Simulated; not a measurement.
# Simulated STM of Rh(211), part 2 of 2

Aim: Tersoff-Hamann images and vacuum spectra of Rh(211).

Plane-wave DFT, PBE, built-in PAW (the session's first sound run).

So far. Step 2 (Relaxing the slab): The work function of the upper face is 4.87 eV.

**3. Images and spectra (continued)**

Band density in the cb plane at fractional x = 0.000, with atoms of Rh within 0.2 Å of it.

Ten steps, logarithmic in the rise over the least value, from '0' (0.0 Å⁻³) to '9' (2.0 Å⁻³), each cell a mean:
```
00012232212467875212211247888531100000000000
00011222111355664111111135666421000000000000
00001122222223332101222223443221000000000000
00001123455421111102455532222221100000000000
00001235778631112113677742112221100000000000
00001246899741122113688752122222100000000000
00000236888741122112578862122222110000000000
00000134676531111112466642111122110000000000
00000123444321012222233321012223221000000000
00000012222211124444211111024555532100000000
00000001122221136776311111136888742100000000
00000001122221136886421222136999753100000000
00000001122221135788532222126889853100000000
00000111112221124666421121114667642100000000
00001122111122223333210112222344431000000000
00011222211245442111110124553332211000000000
00012233212477663111111247775432110000000000
00012333222478874212211258987532100000000000
```
Columns run along c (16.0 Å, from fractional 0.23 to 0.86 of the cell), rows up along b (6.6 Å). Atoms in or near the plane, at fractional coordinates: Rh at (0.36, 0.67), Rh at (0.42, 0.00), Rh at (0.49, 0.33), Rh at (0.55, 0.67), Rh at (0.61, 0.99), Rh at (0.66, 0.33).

By hand: a state at energy E under a flat barrier decays with κ = 0.512 √(barrier in eV) Å⁻¹. For the window at +0.2 V the mean barrier is 4.87 − (+0.10) = 4.77 eV, so κ = 1.12 Å⁻¹ for states at the zone centre; the fit gives 1.18 Å⁻¹. It is larger, as for states with momentum along the surface, which decay faster.

Over the biases and setpoints the corrugation runs from 0.54 to 1.1 Å.

**4. A changed input**

A run with a changed input: it repeats the earlier run that gave the images with kpoints.mp_grid.grid from [22, 10, 1] to [6, 3, 1]; its output block differs too.

input.yaml

```yaml
crystal:
  lattice:
    - [2.68700577, 0.0, 0.0]
    - [0.0, 6.58179307, 0.0]
    - [0.0, 0.0, 25.5323892707]
  atoms:
    - { symbol: Rh, position: [0.5, 0.0, 0.3329104813] }
    - { symbol: Rh, position: [0.0, 0.66666667, 0.3632903938] }
    - { symbol: Rh, position: [0.5, 0.33333333, 0.3936703063] }
    - { symbol: Rh, position: [0.0, 0.0, 0.4240502188] }
    - { symbol: Rh, position: [0.5, 0.6627436009, 0.4547089325] }
    - { symbol: Rh, position: [0.0, 0.3295824721, 0.4855133678] }
    - { symbol: Rh, position: [0.5, -0.0011601691, 0.5159671336] }
    - { symbol: Rh, position: [0.0, 0.6672594746, 0.5451813323] }
    - { symbol: Rh, position: [0.5, 0.3293497126, 0.5763206059] }
    - { symbol: Rh, position: [0.0, -0.0050324037, 0.6101731923] }
    - { symbol: Rh, position: [0.5, 0.6628267782, 0.6361531338] }
    - { symbol: Rh, position: [0.0, 0.3342775161, 0.6648727374] }
kpoints:
  mp_grid: { grid: [6, 3, 1] }
hamiltonian:
  xc: pbe
scf:
  occupations: { method: fermi_dirac, width: 0.05 }
  convergence: { dr2_threshold: 1.0e-09 }
  n_extra_bands: 25
efield:
  axis: 3
  dipole_correction: true
  ramp_position: 0.97
  ramp_width: 0.06
output:
  band_densities: [{ e_range: [-0.7, 0] }, { e_range: [0, 0.7] }]
  write_potential: true
  write_density: true
  volumetric_format: npy
```

Command:

```console
$ dft run input.yaml --threads 4 --pin off --max-ram 6144MiB --backend cpu --events-out ev --progress --plain --runs-dir out
```

It took 18 s on 4 threads of Arm Neoverse V2, shared host; peak memory 1.4 GiB; 68 s of CPU time.

```csv
quantity,this run,earlier run,difference
"work function, upper face (eV)",4.809,4.873,-0.064
"work function, lower face (eV)",4.775,4.840,-0.065
dipole along the normal (e·Å),-0.003367,-0.003293,-7.4e-5
decay constant at -0.7 V (Å⁻¹),1.275,1.238,0.037
"corrugation at -0.7 V, setpoint from 3 Å (Å)",1.057,1.045,0.012
decay constant at +0.7 V (Å⁻¹),1.119,1.131,-0.012
"corrugation at +0.7 V, setpoint from 3 Å (Å)",0.9751,1.057,-0.082
```

What moves beyond 0.01 in its unit (for the dipole 0.5 % and 5e-5 e·Å, for corrugations under 0.1 Å a tenth of their size): corrugation at +0.7 V, setpoint from 3 Å (-0.082 Å), work function, lower face (-0.065 eV), work function, upper face (-0.0642 eV), decay constant at -0.7 V (+0.0367 Å⁻¹) and dipole along the normal (-7.44e-05 e·Å), among others.

The change shows in the results, which are not taken further.

**5. Varying the input**

Another changed input: it repeats the earlier run that gave the images with efield.dipole_correction from true to false and efield.amplitude to 0.05; its output block differs too.

Edit input.yaml of step 4 so:

```diff
@@ -19,3 +19,3 @@
 kpoints:
-  mp_grid: { grid: [6, 3, 1] }
+  mp_grid: { grid: [22, 10, 1] }
 hamiltonian:
@@ -28,5 +28,6 @@
   axis: 3
-  dipole_correction: true
+  dipole_correction: false
   ramp_position: 0.97
   ramp_width: 0.06
+  amplitude: 0.05
 output:
```

The job ended after 3.1 min (4 threads; peak memory 4.2 GiB; 12 min of CPU time).

```csv
quantity,this run,earlier run,difference
dipole along the normal (e·Å),0.08948,-0.003293,0.093
decay constant at -0.7 V (Å⁻¹),1.270,1.238,0.032
"corrugation at -0.7 V, setpoint from 3 Å (Å)",1.031,1.045,-0.015
decay constant at +0.7 V (Å⁻¹),1.166,1.131,0.035
"corrugation at +0.7 V, setpoint from 3 Å (Å)",1.042,1.057,-0.016
```

The applied field differs between the two, so the dipoles differ in any case.

With the dipole correction off, the periodic images add a field of their own to the typed one.

Besides the dipole, what moves beyond 0.01 in its unit (for the dipole 0.5 % and 5e-5 e·Å, for corrugations under 0.1 Å a tenth of their size): decay constant at +0.7 V (+0.0349 Å⁻¹), decay constant at -0.7 V (+0.0316 Å⁻¹), corrugation at +0.7 V, setpoint from 3 Å (-0.0156 Å) and corrugation at -0.7 V, setpoint from 3 Å (-0.0146 Å).

These numbers are not those of the isolated slab.

**6. Summary of results**

| Item | Value |
| --- | --- |
| work function | 4.87 eV |
| filled states, sample bias -0.2 V, setpoint the mean density at 3 Å | corrugation 1.0 Å, highest over Rh |
| filled states, sample bias -0.2 V, setpoint the mean density at 5 Å | corrugation 0.60 Å, highest over Rh |
| filled states, sample bias -0.7 V, setpoint the mean density at 3 Å | corrugation 1.0 Å, highest over Rh |
| filled states, sample bias -0.7 V, setpoint the mean density at 5 Å | corrugation 0.61 Å, highest over Rh |
| filled states, sample bias -1.5 V, setpoint the mean density at 3 Å | corrugation 0.89 Å, highest over Rh |
| filled states, sample bias -1.5 V, setpoint the mean density at 5 Å | corrugation 0.54 Å, highest over Rh |
| empty states, sample bias +0.2 V, setpoint the mean density at 3 Å | corrugation 1.1 Å, highest over Rh |
| empty states, sample bias +0.2 V, setpoint the mean density at 5 Å | corrugation 0.66 Å, highest over Rh |
| empty states, sample bias +0.7 V, setpoint the mean density at 3 Å | corrugation 1.1 Å, highest over Rh |
| empty states, sample bias +0.7 V, setpoint the mean density at 5 Å | corrugation 0.58 Å, highest over Rh |
| empty states, sample bias +1.5 V, setpoint the mean density at 3 Å | corrugation 0.96 Å, highest over Rh |
| empty states, sample bias +1.5 V, setpoint the mean density at 5 Å | corrugation 0.54 Å, highest over Rh |

In words: The bright spots lie over Rh in the filled states and over Rh in the empty states, with corrugations from 0.54 to 1.1 Å. Between 3 and 5 Å the density falls as exp(−2κz) with κ from 1.08 to 1.26 Å⁻¹, so the current drops by a factor of 8.7 to 12 per ångström. On this stepped face the corrugation is mostly the profile of the step. The Tersoff-Hamann model takes an s-wave tip and leaves out forces between tip and sample. The in-plane cell was held at the value typed in, not relaxed. Spin-orbit coupling is left out, which matters for the bands of elements this heavy.

[Logs are printed without paths, hosts, clocks, repeated set-up lines and the standing remarks that a program may print on its own settings, such as how far it seeks lower states.]

[Hosts, paths, dates, database ids (printed as entryN), source tags and the programs' standing remarks are cut or masked in the printed files.]
